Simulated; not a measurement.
**1T-SnBr2 monolayer in a perpendicular field**

What dipole does a perpendicular field induce in the 1T-SnBr2 monolayer, and does the gap follow? A positive field points along +c.

Main program and level: unnamed code; plane-wave DFT, PBE-D3(BJ), built-in PAW (set soft_1); PAW set soft_1.

This is a report of a sequence of runs, with most program output left out.

**1. Starting point**

The cell holds 3 atoms: 2 Br and 1 Sn. Cell: a = 3.534 Å, b = 3.534 Å, c = 37.027 Å, α = 90.0°, β = 90.0°, γ = 120.0°. Vacuum lies along c.

**2. Relaxation**

The starting cell is a guess, so the in-plane lattice and the atoms are relaxed first, with the slab cut off from its images along the normal.

Input file input.yaml:

```yaml
crystal:
  lattice:
    - [3.534353, 0.0, 0.0]
    - [-1.7671765, 3.0608394839, 0.0]
    - [0.0, 0.0, 37.026718713]
  atoms:
    - { symbol: Br, position: [0.6666666667, 0.3333333333, 0.4591279106] }
    - { symbol: Sn, position: [0.0, 0.0, 0.5] }
    - { symbol: Br, position: [0.3333333333, 0.6666666667, 0.5408720894] }
  periodic: [true, true, false]
kpoints:
  mp_grid: { grid: [12, 12, 1] }
hamiltonian:
  xc: pbe
  dispersion: d3bj
  pseudopotentials: { kind: paw, paw: { folder: soft_1 } }
scf:
  occupations: { method: fermi_dirac, width: 0.05 }
  convergence: { dr2_threshold: 1.0e-09 }
relax:
  f_tol: 0.004
  max_steps: 90
  cell: {}
output:
  write_potential: true
  write_density: true
  volumetric_format: npy
```

Command:

```console
> dft run input.yaml --threads 2 --pin off --max-ram 3072MiB --backend cpu --events-out ev --progress --plain --runs-dir out
```

Run time: 62 s. Hardware: 2 threads of Arm Neoverse V1, shared host; peak memory 0.74 GiB.

The steps of the relaxation:

| step | energy less that of the first step (eV) | largest force component (eV/Å) | volume (Å³) |
| --- | --- | --- | --- |
| 1 | 0.0000 | 5.5926 | 400.56 |
| 2 | -2.0875 | 3.1370 | 411.18 |
| 3 | -3.3782 | 0.7769 | 440.94 |
| 4 | -3.7212 | 0.2080 | 482.83 |
| 5 | -3.8772 | 0.0374 | 526.75 |
| 6 | -3.9189 | 0.1004 | 563.93 |
| 7 | -3.9209 | 0.0631 | 567.84 |
| 8 | -3.9219 | 0.0029 | 568.35 |
| 9* | -3.9539 | 0.0027 | 568.35 |
| 10 | -3.9620 | 0.0174 | 583.70 |
| 11 | -3.9635 | 0.0019 | 592.98 |
| 12* | -3.9636 | 0.0019 | 592.98 |

Relaxation steps marked * repeat the geometry before them on a plane-wave basis chosen anew for their cell, so energy and pressure can jump there.

Forces are held to the 12 operations that the run works with; a distortion that breaks them can't arise in this run.

| cell as run | before | after | change |
| --- | --- | --- | --- |
| a (Å) | 3.534 | 4.300 | +21.7 % |
| b (Å) | 3.534 | 4.300 | +21.7 % |

The atoms that moved most (Å, along periodic axes as changes of fractional coordinates times the final cell, across vacuum about the mean position):

| atom | dx | dy | dz | length |
| --- | --- | --- | --- | --- |
| Br1 | 0.000 | 0.000 | -0.185 | 0.185 |
| Br3 | 0.000 | 0.000 | 0.185 | 0.185 |

Final coordinates:

```xyz
3
Lattice="4.3003 0.0000 0.0000 -2.1501 3.7242 0.0000 0.0000 0.0000 37.0267" Properties=species:S:1:pos:R:3
Br    2.1501    1.2414   16.8148
Sn    0.0000    0.0000   18.5134
Br    0.0000    2.4828   20.2119
```

This step gave:

| Quantity | Value |
| --- | --- |
| gap on the k-mesh | 2.271 eV |

The lattice constant a goes from 3.534 to 4.300 Å.

**3. Single point, field 0**

A sawtooth potential applies the field, turning back in the middle of the vacuum. With the dipole correction the typed value is the field outside the slab. The induced dipole is small, so the SCF threshold is tight.

The cell differs from the one that the last finished run ended in (c 37.027 → 21.397 Å).

Input file input.yaml:

```yaml
crystal:
  lattice:
    - [4.3002930644, 0.0, 0.0]
    - [-2.1501465322, 3.7241630375, 0.0]
    - [0.0, 0.0, 21.3971249682]
  atoms:
    - { symbol: Br, position: [0.6666666667, 0.3333333333, 0.4206172564] }
    - { symbol: Sn, position: [0.0, 0.0, 0.5] }
    - { symbol: Br, position: [0.3333333333, 0.6666666667, 0.5793827436] }
kpoints:
  mp_grid: { grid: [18, 18, 1] }
  band_path:
    path: [[0, 0, 0], [0.5, 0, 0], [0.33333333, 0.33333333, 0], [0, 0, 0]]
    npoints: 16
hamiltonian:
  xc: pbe
  dispersion: d3bj
  pseudopotentials: { kind: paw, paw: { folder: soft_1 } }
scf:
  occupations: { method: fermi_dirac, width: 0.02585 }
  convergence: { dr2_threshold: 1.0e-10 }
efield:
  axis: 3
  dipole_correction: true
  ramp_position: 0.97
  ramp_width: 0.06
  amplitude: 0
output:
  dos: { projected: true, e_range: [-6, 5] }
  write_potential: true
  write_density: true
  volumetric_format: npy
  elf: true
```

The job ended after 19 s (2 threads; peak memory 0.62 GiB; 38 s of CPU time).

This step gave:

```
dipole along the normal            : -1.63e-6 e·Å
gap along the path                 : 2.271 eV
smallest direct gap along the path : 2.711 eV
ionisation energy, upper face      : 6.478 eV
electron affinity, upper face      : 4.207 eV
gap, the smaller of path and mesh  : 2.271 eV
```

Running mean over a fixed 2.5 Å (it still follows the layers) of the planar mean; the ramp of the sawtooth is left out. Electron's electrostatic potential energy less the Fermi level against z:

z (Å), electron's electrostatic potential energy less the Fermi level (eV) and a bar from the least value:
```
     2.97       5.29 ##############################
     3.42       5.29 ##############################
     3.86       5.29 ##############################
     4.16       5.29 ##############################
     4.61       5.29 ##############################
     5.05       5.29 ##############################
     5.50       5.29 ##############################
     5.94       5.28 ##############################
     6.24       5.26 ##############################
     6.69       5.14 #############################
     7.13       4.63 ############################
     7.58       3.25 #######################
     8.02       1.41 #################
     8.47      -0.10 ############
     8.77      -0.98 #########
     9.21      -2.45 ####
     9.66      -3.49 #
    10.10      -3.69 
    10.55      -3.20 ##
    10.85      -3.20 ##
    11.29      -3.69 
    11.74      -3.49 #
    12.18      -2.45 ####
    12.63      -0.98 #########
    12.93      -0.10 ############
    13.37       1.41 #################
    13.82       3.25 #######################
    14.26       4.63 ############################
    14.71       5.14 #############################
    15.16       5.26 ##############################
    15.45       5.28 ##############################
    15.90       5.29 ##############################
    16.34       5.29 ##############################
    16.79       5.29 ##############################
    17.24       5.29 ##############################
    17.53       5.29 ##############################
    17.98       5.29 ##############################
    18.43       5.29 ##############################
```

The density of states has structure finer than the step of the table below, so its rows give means over 0.2 eV, whole bins alone (the curve runs from -6 to 3.07 eV). Peaks (eV: height): -3.55: 8.20, -2.75: 21.2, -2.64: 33.6, -1.23: 12.1, 2.79: 5.56.

The density of states by energy, zero at the Fermi level of the run, which the smearing sets inside the gap; means over each step:

energy (eV), density of states (states/eV a cell) and a bar:
```
     -4.8        0.0 
     -4.6        1.9 #####
     -4.4        3.2 ########
     -4.2        2.5 #######
     -4.0        2.5 #######
     -3.8        3.5 #########
     -3.6        5.9 ################
     -3.4        4.1 ###########
     -3.2        2.6 #######
     -3.0        2.7 #######
     -2.8       11.2 ##############################
     -2.6       10.1 ###########################
     -2.4        0.0 
     -2.2        0.0 
     -2.0        0.0 
     -1.8        0.0 
     -1.6        1.1 ###
     -1.4        3.4 #########
     -1.2        5.1 ##############
     -1.0        0.0 
     -0.8        0.0 
     -0.6        0.0 
     -0.4        0.0 
     -0.2        0.0 
      0.0        0.0 
      0.2        0.0 
      0.4        0.0 
      0.6        0.0 
      0.8        0.0 
      1.0        0.0 
      1.2        0.2 #
      1.4        0.3 #
      1.6        0.4 #
      1.8        1.4 ####
      2.0        3.0 ########
      2.2        1.7 #####
      2.4        3.3 #########
      2.6        3.3 #########
      2.8        4.5 ############
```

Projected DOS per atom over height of the atomic layer and energy from the Fermi level. Layers: Br Sn Br from below.

Values in states/eV, 22 rows by 3 columns, each cell a mean:
```
0.50 3.29 0.50
0.37 2.29 0.37
0.30 1.77 0.30
0.06 0.50 0.06
0.02 0.17 0.02
0.00 0.00 0.00
0.00 0.00 0.00
0.00 0.00 0.00
0.00 0.00 0.00
0.00 0.00 0.00
1.48 1.07 1.48
0.28 0.21 0.28
0.00 0.00 0.00
2.33 0.03 2.33
3.23 0.20 3.23
1.56 0.57 1.56
1.73 0.89 1.73
0.98 0.68 0.98
0.72 0.62 0.72
0.00 0.00 0.00
0.00 0.00 0.00
0.00 0.00 0.00
```
Columns: height of the atomic layer (Å) from 9 to 12.4; rows upwards: energy from the Fermi level (eV) from -5.96 to 3.04.

Electronic bands along the path, in eV, zero at the Fermi level of the run, which the smearing sets inside the gap:

| point | band 11 | band 12 | band 13 | band 14 | band 15 | band 16 | band 17 | band 18 |
| --- | --- | --- | --- | --- | --- | --- | --- | --- |
| Γ | -2.74 | -2.61 | -2.61 | -1.62 | 1.09 | 2.58 | 2.58 | 4.75 |
| halfway | -3.23 | -2.75 | -2.57 | -1.26 | 1.82 | 2.75 | 2.94 | 5.29 |
| M | -3.54 | -2.73 | -2.66 | -1.62 | 1.93 | 3.14 | 3.32 | 5.00 |
| halfway | -3.66 | -2.81 | -2.71 | -1.34 | 2.36 | 2.94 | 3.36 | 5.52 |
| K | -3.94 | -2.79 | -2.79 | -1.18 | 2.76 | 2.76 | 3.45 | 6.57 |
| halfway | -3.12 | -2.84 | -2.64 | -1.19 | 2.33 | 2.39 | 3.07 | 5.59 |
| Γ | -2.74 | -2.61 | -2.61 | -1.62 | 1.09 | 2.58 | 2.58 | 4.75 |

ELF in the ca plane at fractional y = 0.000, with atoms of Sn within 0.2 Å of it. It is the smooth field of the valence electrons, not physical close to the nuclei.

Ten even steps from '0' (0.00) to '9' (0.76), each cell a mean:
```
00000000000000000000244100243100000000000000
00000000000000000000134323432100000000000000
00000000000000001233323444322333100000000000
00000000000000013577752222236776421000000000
00000000000000125799984101268998631000000000
00000000000000125799985101379998641000000000
00000000000000024689863111257987531000000000
00000000000000012455532333224554310000000000
00000000000000000111123444432111000000000000
00000000000000000000134211342100000000000000
00000000000000000000243000243100000000000000
```
Columns run along c (16.0 Å, from fractional 0.09 to 0.83 of the cell), rows up along a (4.3 Å). Atoms in or near the plane, at fractional coordinates: Sn at (0.50, 0.00).

Valence density in the ca plane at fractional y = 0.000, with atoms of Sn within 0.2 Å of it. It is the smooth field of the valence electrons, not physical close to the nuclei.

Ten steps, logarithmic in the rise over the least value, from '0' (0 e/Å³) to '9' (11 e/Å³), each cell a mean:
```
00000000000000000000125899631000000000000000
00000000000000000000113566421000000000000000
00000000000000000001112232211100000000000000
00000000000000000011111111111111000000000000
00000000000000000112221100112221000000000000
00000000000000000112221100112221000000000000
00000000000000000012211111112211000000000000
00000000000000000001111122111110000000000000
00000000000000000000112344321000000000000000
00000000000000000000124788521000000000000000
00000000000000000000125899731000000000000000
```
Columns run along c (16.0 Å, from fractional 0.09 to 0.83 of the cell), rows up along a (4.3 Å). Atoms in or near the plane, at fractional coordinates: Sn at (0.50, 0.00).

Electrostatic potential energy in the ca plane at fractional y = 0.000, with atoms of Sn within 0.2 Å of it. With pseudopotentials it is smooth inside the atoms' cores, unlike the true potential.

Values in eV, 6 rows by 16 columns, each cell a mean:
```
  3   3   3   3   3   3   2  -2 -16 -16  -2   2   3   3   3   3
  3   3   3   3   3   3   2   0  -7  -7   0   2   3   3   3   3
  3   3   3   3   3   3   1  -1   0   0  -1   1   3   3   3   3
  3   3   3   3   3   3   2   0  -1  -1   0   2   3   3   3   3
  3   3   3   3   3   3   2   0 -11 -11   0   2   3   3   3   3
  3   3   3   3   3   3   2  -3 -14 -14  -3   2   3   3   3   3
```
Columns run along c (16.0 Å, from fractional 0.09 to 0.83 of the cell; values clipped at the 3rd and 97th percentile), rows up along a (4.3 Å). Atoms in or near the plane, at fractional coordinates: Sn at (0.50, 0.00).

The gap is 2.27 eV, with the valence edge 6.48 eV and the conduction edge 4.21 eV under the upper vacuum level.

**4. Single point, field 0.1 V/Å**

Edit input.yaml of step 3 so:

```diff
@@ -24,7 +24,6 @@
   dipole_correction: true
-  ramp_position: 0.97
-  ramp_width: 0.06
-  amplitude: 0
+  ramp_position: 0.9486
+  ramp_width: 0.1028
+  amplitude: 0.1
 output:
-  dos: { projected: true, e_range: [-6, 5] }
   write_potential: true
@@ -32,2 +31 @@
   volumetric_format: npy
-  elf: true
```

It took 20 s on 2 threads; peak memory 0.59 GiB.

The dipole is 0.0432 e·Å, and the gap 2.271 eV.

**5. Atoms held, field -0.1 V/Å**

Edit input.yaml of step 4 so:

```diff
@@ -26,3 +26,3 @@
   ramp_width: 0.1028
-  amplitude: 0.1
+  amplitude: -0.1
 output:
```

Elapsed: 19 s, on 2 threads; peak memory 0.59 GiB.

The dipole is -0.0432 e·Å, and the gap 2.271 eV.

**6. Response, atoms held**

This step: plane-wave DFT, PBE-D3(BJ), built-in PAW (set soft_1); response to a field along the normal, atoms held; PAW set soft_1.

The dipoles give the slope, and the difference of two potentials shows where the field is screened.

Numbers from this step:

```yaml
equivalent_conductor_thickness_p_eps_0ae: 4.876 Å
distance_between_the_outer_atoms: 3.397 Å
```

Dipole of the cell against applied field:

| applied field (V/Å) | dipole of the cell (e·Å) |
| --- | --- |
| -0.1000 | -0.0432 |
| 0.0000 | -1.6e-6 |
| 0.1000 | 0.0432 |

Local field over the applied field, running mean. From the potentials at -0.1 and 0.1 V/Å; running mean over 2.5 Å. Table of local field over applied field by z:

| z (Å) | local field over applied field |
| --- | --- |
| 4.01 | 1.000 |
| 4.31 | 1.000 |
| 4.75 | 0.999 |
| 5.05 | 0.998 |
| 5.50 | 0.993 |
| 5.80 | 0.986 |
| 6.24 | 0.964 |
| 6.54 | 0.935 |
| 6.84 | 0.888 |
| 7.28 | 0.781 |
| 7.58 | 0.693 |
| 8.02 | 0.548 |
| 8.32 | 0.449 |
| 8.77 | 0.308 |
| 9.06 | 0.230 |
| 9.36 | 0.173 |
| 9.81 | 0.125 |
| 10.10 | 0.107 |
| 10.55 | 0.0937 |
| 10.85 | 0.0937 |
| 11.29 | 0.107 |
| 11.59 | 0.125 |
| 12.04 | 0.173 |
| 12.33 | 0.230 |
| 12.63 | 0.308 |
| 13.08 | 0.449 |
| 13.37 | 0.548 |
| 13.82 | 0.693 |
| 14.12 | 0.781 |
| 14.56 | 0.888 |
| 14.86 | 0.935 |
| 15.16 | 0.964 |
| 15.60 | 0.986 |
| 15.90 | 0.993 |
| 16.34 | 0.998 |
| 16.64 | 0.999 |
| 17.09 | 1.000 |
| 17.39 | 1.000 |

Electrons, planar mean, per unit field. Induced electron density against z:

z (Å), induced electron density (e/Å³ per V/Å) and a bar from the least value:
```
      4.5    0.00000 ###############
      5.0    0.00001 ###############
      5.5    0.00003 ###############
      6.0    0.00009 ###############
      6.5    0.00029 ################
      7.0    0.00081 ##################
      7.5    0.00198 ########################
      8.0    0.00324 ##############################
      8.5    0.00218 #########################
      9.0    0.00104 ####################
      9.5    0.00058 #################
     10.0   -0.00023 ##############
     10.5   -0.00026 #############
     11.0    0.00036 ################
     11.5    0.00009 ###############
     12.0   -0.00070 ###########
     12.5   -0.00116 #########
     13.0   -0.00256 ##
     13.5   -0.00309 
     14.0   -0.00168 #######
     14.5   -0.00066 ###########
     15.0   -0.00023 ##############
     15.5   -0.00007 ##############
     16.0   -0.00002 ###############
     16.5   -0.00001 ###############
     17.0    0.00000 ###############
```

The smaller of the gaps on the path and on the k-mesh, counted as 0 under 0.03 eV. The gap stays at 2.27 eV for applied field from -0.1 to 0.1 V/Å.

By hand: between -0.1 and 0.1 V/Å the dipole changes by 0.08630 e·Å, a slope of 0.4315 e·Å²/V. A perfect conductor of thickness t has p = ε₀AEt, so t = 180.95 × 0.4315 / 16.015 = 4.88 Å (e/ε₀ = 180.95 V·Å, A in Å²).

The induced dipole is that of a conductor 4.88 Å thick.

**7. Summary of results**

* gap without field: 2.27 eV
* ionisation energy, upper face: 6.48 eV
* electron affinity, upper face: 4.21 eV
* equivalent conductor thickness, atoms held: 4.88 Å

The induced dipole equals that of a perfect conductor 4.88 Å thick, while the outer atoms lie 3.40 Å apart; an out-of-plane ε follows only once a thickness t is chosen, by 1 − 1/ε = 4.88 Å / t. The gap stays within 0.01 eV of 2.27 eV over the fields run, up to 0.1 V/Å in size. Semilocal functionals give gaps that are too small, and excitons are not included. Spin-orbit coupling is left out, which matters for the bands of elements this heavy.

[Logs are printed without paths, hosts, clocks, repeated set-up lines and the standing remarks that a program may print on its own settings, such as how far it seeks lower states.]

[Hosts, paths, dates, database ids (printed as entryN), source tags and the programs' standing remarks are cut or masked in the printed files.]

[Maps of the electrostatic potential energy from the program leave out the sawtooth potential of an applied field or a dipole correction, so their vacuum need not be flat; planar profiles and work functions include it.]

[The density of states shown here was stored with 400 of the rows of the run's finer table, so its peaks can read low, often by over a quarter, or be missed, and its means over a window can be off by a tenth or more.]
